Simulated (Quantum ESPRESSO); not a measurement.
# CO2 (invented, CdI2 type): band edges, effective masses and transport, part 3 of 7

How do electrons and holes move in CO2 (invented, CdI2 type)? Find the band edges, their curvature and the transport coefficients against doping.

Quantum ESPRESSO 7.5; DFT PBEsol, scalar-relativistic, plane waves, GBRV ultrasoft pseudopotentials.

So far, gap on the ground-state mesh (eV): step 2 (a first look on a coarse mesh) 4.61; step 3 (relaxing the structure) 4.79. The relaxed cell has a = 2.348, c = 5.104 Å (conventional setting).

### 4. Ground state

The self-consistent density of the unstrained cell, on which its band runs build.

The input, scf.in:

```
&CONTROL
  calculation = 'scf'
  prefix      = 'x'
  outdir      = './tmp'
  pseudo_dir  = './pseudo'
  tprnfor     = .true.
  tstress     = .true.
/
&SYSTEM
  ibrav       = 0
  nat         = 3
  ntyp        = 2
  ecutwfc     = 45.0
  ecutrho     = 270.0
  occupations = 'fixed'
  nbnd        = 10
/
&ELECTRONS
  conv_thr         = 1.0d-12
  mixing_beta      = 0.7
  electron_maxstep = 100
/
ATOMIC_SPECIES
 C      12.0110  C.upf
 O      15.9990  O.upf
CELL_PARAMETERS angstrom
     2.348070461    0.000000000    0.000000000
    -1.174035231    2.033488669    0.000000000
     0.000000000    0.000000000    5.103641151
ATOMIC_POSITIONS crystal
 C      0.000000000   0.000000000   0.000000000
 O      0.333333333   0.666666667   0.171556534
 O      0.666666667   0.333333333   0.828443466
K_POINTS automatic
 12 12 4 0 0 0
```

Launch:

```sh
OMP_NUM_THREADS=1 mpirun -n 4 pw.x -nk 4 -in scf.in > scf.out
```

What it wrote:

```text
[banner, memory and clock lines left out]
Program PWSCF v.7.5

     Message from routine setup:
     using ibrav=0 with symmetry is DISCOURAGED, use correct ibrav instead

     G-vector sticks info

     bravais-lattice index     =            0
     lattice parameter (alat)  =       4.4372  a.u.
     unit-cell volume          =     164.4484 (a.u.)^3
     number of atoms/cell      =            3
     number of atomic types    =            2
     number of electrons       =        16.00
     number of Kohn-Sham states=           10
     kinetic-energy cutoff     =      45.0000  Ry
     charge density cutoff     =     270.0000  Ry
     scf convergence threshold =      1.0E-12
     mixing beta               =       0.7000
     number of iterations used =            8  plain     mixing
     Exchange-correlation= SLA  PW   PSX  PSC
                           (   1   4  10   8   0   0   0)

     celldm(1)=   4.437210  celldm(2)=   0.000000  celldm(3)=   0.000000
     celldm(4)=   0.000000  celldm(5)=   0.000000  celldm(6)=   0.000000

     crystal axes: (cart. coord. in units of alat)
               a(1) = (   1.000000   0.000000   0.000000 )
               a(2) = (  -0.500000   0.866025   0.000000 )
               a(3) = (   0.000000   0.000000   2.173547 )

     reciprocal axes: (cart. coord. in units 2 pi/alat)
               b(1) = (  1.000000  0.577350 -0.000000 )
               b(2) = (  0.000000  1.154701  0.000000 )
               b(3) = (  0.000000 -0.000000  0.460077 )

     PseudoPot. # 1 for C  read from file:
     ./pseudo/C.upf
     Pseudo is Ultrasoft + core correction, Zval =  4.0
     Using radial grid of  721 points,  4 beta functions with:
                l(1) =   0
                l(2) =   0
                l(3) =   1
                l(4) =   1
     Q(r) pseudized with  8 coefficients,  rinner =    1.100   1.100   1.100

     PseudoPot. # 2 for O  read from file:
     ./pseudo/O.upf
     Pseudo is Ultrasoft + core correction, Zval =  6.0
     Using radial grid of  737 points,  5 beta functions with:
                l(1) =   0
                l(2) =   0
                l(3) =   1
                l(4) =   1
                l(5) =   2
     Q(r) pseudized with  8 coefficients,  rinner =    0.900   0.900   0.900
                                                       0.900   0.900

     atomic species   valence    mass     pseudopotential
     C                 4.00    12.01100     C ( 1.00)
     O                 6.00    15.99900     O ( 1.00)

     12 Sym. Ops., with inversion, found

   Cartesian axes

     site n.     atom                  positions (alat units)
         1        C      tau(   1) = (   0.0000000   0.0000000   0.0000000  )
         2        O      tau(   2) = (  -0.0000000   0.5773503   0.3728862  )
         3        O      tau(   3) = (   0.5000000   0.2886751   1.8006607  )

     number of k points=    69
                       cart. coord. in units 2pi/alat
        k(    1) = (   0.0000000   0.0000000   0.0000000), wk =   0.0034722
        k(    2) = (   0.0000000   0.0000000   0.1150194), wk =   0.0069444
        k(    3) = (   0.0000000   0.0000000  -0.2300387), wk =   0.0034722
        k(    4) = (   0.0000000   0.0962250   0.0000000), wk =   0.0208333
        k(    5) = (   0.0000000   0.0962250   0.1150194), wk =   0.0208333
        k(    6) = (   0.0000000   0.0962250  -0.2300387), wk =   0.0208333
        k(    7) = (   0.0000000   0.1924501   0.0000000), wk =   0.0208333
        k(    8) = (   0.0000000   0.1924501   0.1150194), wk =   0.0208333
        k(    9) = (   0.0000000   0.1924501  -0.2300387), wk =   0.0208333
        k(   10) = (   0.0000000   0.2886751   0.0000000), wk =   0.0208333
        k(   11) = (   0.0000000   0.2886751   0.1150194), wk =   0.0208333
        k(   12) = (   0.0000000   0.2886751  -0.2300387), wk =   0.0208333
        k(   13) = (   0.0000000   0.3849002   0.0000000), wk =   0.0208333
        k(   14) = (   0.0000000   0.3849002   0.1150194), wk =   0.0208333
        k(   15) = (   0.0000000   0.3849002  -0.2300387), wk =   0.0208333
        k(   16) = (   0.0000000   0.4811252   0.0000000), wk =   0.0208333
[...]
k(   62) = (   0.0000000   0.4811252  -0.1150194), wk =   0.0208333
        k(   63) = (  -0.0833333   0.2405626  -0.1150194), wk =   0.0416667
        k(   64) = (  -0.0833333   0.3367877  -0.1150194), wk =   0.0416667
        k(   65) = (  -0.0833333   0.4330127  -0.1150194), wk =   0.0416667
        k(   66) = (  -0.0833333   0.5292377  -0.1150194), wk =   0.0416667
        k(   67) = (  -0.1666667   0.3849002  -0.1150194), wk =   0.0416667
        k(   68) = (  -0.1666667   0.4811252  -0.1150194), wk =   0.0416667
        k(   69) = (  -0.2500000   0.5292377  -0.1150194), wk =   0.0416667

     Dense  grid:    12357 G-vectors     FFT dimensions: (  24,  24,  54)

     Smooth grid:     6761 G-vectors     FFT dimensions: (  20,  20,  45)

     Check: negative core charge=   -0.000004

     Initial potential from superposition of free atoms

     starting charge      16.0000, renormalised to      16.0000
     Starting wfcs are   12 randomized atomic wfcs

     per-process dynamical memory:    15.1 Mb

     Self-consistent Calculation

     iteration #  1     ecut=    45.00 Ry     beta= 0.70
     Davidson diagonalization with overlap
     ethr =  1.00E-02,  avg # of iterations =  2.0

     total energy              =     -75.40658698 Ry
     estimated scf accuracy    <       0.35623177 Ry

     iteration #  2     ecut=    45.00 Ry     beta= 0.70
     Davidson diagonalization with overlap
     ethr =  2.23E-03,  avg # of iterations =  3.4

     total energy              =     -75.47560871 Ry
     estimated scf accuracy    <       0.62724663 Ry

     iteration #  3     ecut=    45.00 Ry     beta= 0.70
     Davidson diagonalization with overlap
     ethr =  2.23E-03,  avg # of iterations =  2.4

     total energy              =     -75.57966815 Ry
     estimated scf accuracy    <       0.00284982 Ry

     iteration #  4     ecut=    45.00 Ry     beta= 0.70
     Davidson diagonalization with overlap
     ethr =  1.78E-05,  avg # of iterations =  5.2

     total energy              =     -75.58254013 Ry
     estimated scf accuracy    <       0.00342924 Ry

     iteration #  5     ecut=    45.00 Ry     beta= 0.70
     Davidson diagonalization with overlap
     ethr =  1.78E-05,  avg # of iterations =  2.2

     total energy              =     -75.58322853 Ry
     estimated scf accuracy    <       0.00000681 Ry

     iteration #  6     ecut=    45.00 Ry     beta= 0.70
     Davidson diagonalization with overlap
[...]
k = 0.0000 0.0000 0.0000 (   825 PWs)   bands (ev):

   -19.9962 -14.4409  -2.2571   2.9669   2.9669   3.7465   4.1851   4.1851
    11.0403  11.0602

          k = 0.0000 0.0000 0.1150 (   855 PWs)   bands (ev):

   -19.9917 -14.4614  -2.0742   2.9663   2.9663   3.3894   4.1863   4.1863
    11.0330  11.3426

          k = 0.0000 0.0000-0.2300 (   848 PWs)   bands (ev):

   -19.9871 -14.4817  -1.8726   2.9659   2.9659   3.0280   4.1875   4.1875
    11.0330  11.6115

          k = 0.0000 0.0962 0.0000 (   841 PWs)   bands (ev):

   -19.8152 -14.3010  -2.1557   1.8059   2.4000   3.6109   3.9369   4.4532
    11.3769  11.5304

          k = 0.0000 0.0962 0.1150 (   843 PWs)   bands (ev):

   -19.8108 -14.3211  -1.9823   1.8184   2.4012   3.3511   3.8544   4.4515
    11.3888  11.6755

          k = 0.0000 0.0962-0.2300 (   848 PWs)   bands (ev):

   -19.8063 -14.3410  -1.7909   1.8039   2.4008   3.0895   3.7984   4.4528
    11.4023  11.7279

          k = 0.0000 0.1925 0.0000 (   844 PWs)   bands (ev):

   -19.2780 -13.9042  -1.9636  -0.4514   1.4131   2.4552   3.9603   4.6545
    11.0524  12.3764

          k = 0.0000 0.1925 0.1150 (   837 PWs)   bands (ev):

   -19.2736 -13.9228  -1.8474  -0.3990   1.4147   2.4409   3.6811   4.6508
    11.0557  12.5216

          k = 0.0000 0.1925-0.2300 (   840 PWs)   bands (ev):

   -19.2693 -13.9413  -1.7006  -0.4043   1.4152   2.4838   3.4052   4.6505
    11.0505  12.5868

          k = 0.0000 0.2887 0.0000 (   836 PWs)   bands (ev):

   -18.4042 -13.3386  -3.2399  -1.5038   0.4632   1.0840   4.0955   4.6056
    10.4843  12.9818

          k = 0.0000 0.2887 0.1150 (   835 PWs)   bands (ev):

   -18.4000 -13.3546  -3.2531  -1.3878   0.4650   1.1351   3.8552   4.6007
    10.5108  13.0761

          k = 0.0000 0.2887-0.2300 (   832 PWs)   bands (ev):

   -18.3959 -13.3701  -3.2446  -1.3341   0.4659   1.2227   3.6741   4.5985
    10.5052  13.1461

          k = 0.0000 0.3849 0.0000 (   840 PWs)   bands (ev):

   -17.2422 -12.8387  -5.2877  -2.3267  -0.2900   0.7034   4.1505   4.4386
     9.9521  13.1236

          k = 0.0000 0.3849 0.1150 (   839 PWs)   bands (ev):

   -17.2383 -12.8501  -5.2981  -2.3088  -0.2882   0.8216   3.9824   4.4330
     9.9850  13.1827

          k = 0.0000 0.3849-0.2300 (   840 PWs)   bands (ev):

   -17.2346 -12.8605  -5.3030  -2.3159  -0.2869   0.9348   3.9027   4.4294
     9.9790  13.2546

          k = 0.0000 0.4811 0.0000 (   844 PWs)   bands (ev):

   -15.9273 -12.8649  -6.4298  -3.6842  -0.7674   1.1099   4.0705   4.2858
[...]
k = 0.0000 0.4811 0.1150 (   840 PWs)   bands (ev):

[...]
k = 0.0000 0.4811-0.2300 (   836 PWs)   bands (ev):

[...]
k = 0.0000-0.5774 0.0000 (   844 PWs)   bands (ev):

[...]
k = 0.0000-0.5774 0.1150 (   828 PWs)   bands (ev):

[...]
k = 0.0000-0.5774-0.2300 (   852 PWs)   bands (ev):

[...]
k = 0.0833 0.1443 0.0000 (   843 PWs)   bands (ev):

[...]
k = 0.0833 0.1443 0.1150 (   838 PWs)   bands (ev):

[...]
k = 0.0833 0.1443-0.2300 (   834 PWs)   bands (ev):

[...]
k = 0.0833 0.2406 0.0000 (   835 PWs)   bands (ev):

[...]
k = 0.0833 0.2406 0.1150 (   837 PWs)   bands (ev):

[...]
k = 0.0833 0.2406-0.2300 (   836 PWs)   bands (ev):

[...]
k = 0.0833 0.3368-0.2300 (   836 PWs)   bands (ev):

[...]
k = 0.0833 0.4330-0.2300 (   840 PWs)   bands (ev):

[...]
k = 0.0833 0.5292-0.2300 (   844 PWs)   bands (ev):

[...]
k = 0.1667 0.2887-0.2300 (   836 PWs)   bands (ev):

[...]
k = 0.1667 0.3849-0.2300 (   840 PWs)   bands (ev):

[...]
k = 0.1667 0.4811-0.2300 (   840 PWs)   bands (ev):

[...]
k = 0.1667 0.5774 0.0000 (   834 PWs)   bands (ev):

[...]
k = 0.1667 0.5774 0.1150 (   834 PWs)   bands (ev):

[...]
k = 0.1667 0.5774-0.2300 (   844 PWs)   bands (ev):

[...]
k = 0.2500 0.4330 0.0000 (   837 PWs)   bands (ev):

[...]
k = 0.2500 0.4330 0.1150 (   839 PWs)   bands (ev):

[...]
k = 0.2500 0.4330-0.2300 (   830 PWs)   bands (ev):

[...]
k = 0.2500 0.5292 0.0000 (   832 PWs)   bands (ev):

[...]
k = 0.2500 0.5292 0.1150 (   831 PWs)   bands (ev):

[...]
k = 0.2500 0.5292-0.2300 (   834 PWs)   bands (ev):

[...]
k = 0.3333 0.5774 0.0000 (   825 PWs)   bands (ev):

[...]
k = 0.3333 0.5774 0.1150 (   846 PWs)   bands (ev):

[...]
k = 0.3333 0.5774-0.2300 (   840 PWs)   bands (ev):

[...]
k = 0.0000 0.0962-0.1150 (   843 PWs)   bands (ev):

[...]
k = 0.0000 0.1925-0.1150 (   837 PWs)   bands (ev):

[...]
k = 0.0000 0.2887-0.1150 (   835 PWs)   bands (ev):

[...]
k = 0.0000 0.3849-0.1150 (   839 PWs)   bands (ev):

[...]
k = 0.0000 0.4811-0.1150 (   840 PWs)   bands (ev):

   -15.9243 -12.8684  -6.4399  -3.7017  -0.7658   1.1862   4.0691   4.2810
     9.5731  13.0807

          k =-0.0833 0.2406-0.1150 (   837 PWs)   bands (ev):

   -18.7455 -13.5624  -2.2040  -1.2458  -0.1993   2.4808   3.8902   4.1391
    11.1109  12.5536

          k =-0.0833 0.3368-0.1150 (   837 PWs)   bands (ev):

   -17.7236 -13.0005  -4.2801  -2.0926  -0.4993   1.2558   3.8278   4.3224
    10.6058  13.2375

          k =-0.0833 0.4330-0.1150 (   838 PWs)   bands (ev):

   -16.4640 -12.7126  -5.9653  -3.1878  -0.9229   0.9782   3.7638   4.3634
    10.1573  13.5089

          k =-0.0833 0.5292-0.1150 (   835 PWs)   bands (ev):

   -15.2337 -13.0699  -6.6137  -4.1235  -1.3555   1.1966   3.8535   4.1883
     9.9038  13.4630

          k =-0.1667 0.3849-0.1150 (   837 PWs)   bands (ev):

   -16.7519 -12.6499  -5.1733  -3.5105  -0.8815   0.9242   2.9785   4.5415
    11.1675  13.4329

          k =-0.1667 0.4811-0.1150 (   837 PWs)   bands (ev):

   -15.4692 -12.7127  -6.4645  -3.8633  -1.7268   0.4938   3.2473   4.4558
    10.8930  14.0707

          k =-0.2500 0.5292-0.1150 (   831 PWs)   bands (ev):

   -14.3959 -12.9374  -7.1621  -3.5745  -2.3072  -0.8957   3.4680   4.3047
    11.4694  14.4715

     highest occupied, lowest unoccupied level (ev):     4.6545    9.4432

!    total energy              =     -75.58323484 Ry
     estimated scf accuracy    <          6.4E-14 Ry

     The total energy is the sum of the following terms:
     one-electron contribution =     -49.60985922 Ry
     hartree contribution      =      34.00330930 Ry
     xc contribution           =     -17.85511954 Ry
     ewald contribution        =     -42.12156538 Ry

     convergence has been achieved in  13 iterations

     Forces acting on atoms (cartesian axes, Ry/au):

     atom    1 type  1   force =     0.00000000    0.00000000    0.00000000
     atom    2 type  2   force =     0.00000000    0.00000000   -0.00011584
     atom    3 type  2   force =     0.00000000    0.00000000    0.00011584

     Total force =     0.000164     Total SCF correction =     0.000001

     Computing stress (Cartesian axis) and pressure

          total   stress  (Ry/bohr**3)                   (kbar)     P=       -0.58
  -0.00000573  -0.00000000  -0.00000000           -0.84       -0.00       -0.00
  -0.00000000  -0.00000573  -0.00000000           -0.00       -0.84       -0.00
  -0.00000000  -0.00000000  -0.00000033           -0.00       -0.00       -0.05

     XML data file, charge density, pseudopotentials, collected wavefunctions
```

Elapsed: 3.7 s, on 4 MPI ranks of Arm Neoverse V1, shared host; peak memory 0.08 GiB.

At this level the gap is 4.79 eV on the k-mesh of the self-consistent run, which can miss the band edges.

(Continued in part 4 of 7.)

[Launcher and loader lines and one remark on files are left out of these logs.]

[Logs are printed without paths, hosts, clocks, repeated set-up lines and the standing remarks that a program may print on its own settings, such as how far it seeks lower states.]

[Hosts, paths, dates, database ids (printed as entryN), source tags and the programs' standing remarks are cut or masked in the printed files.]
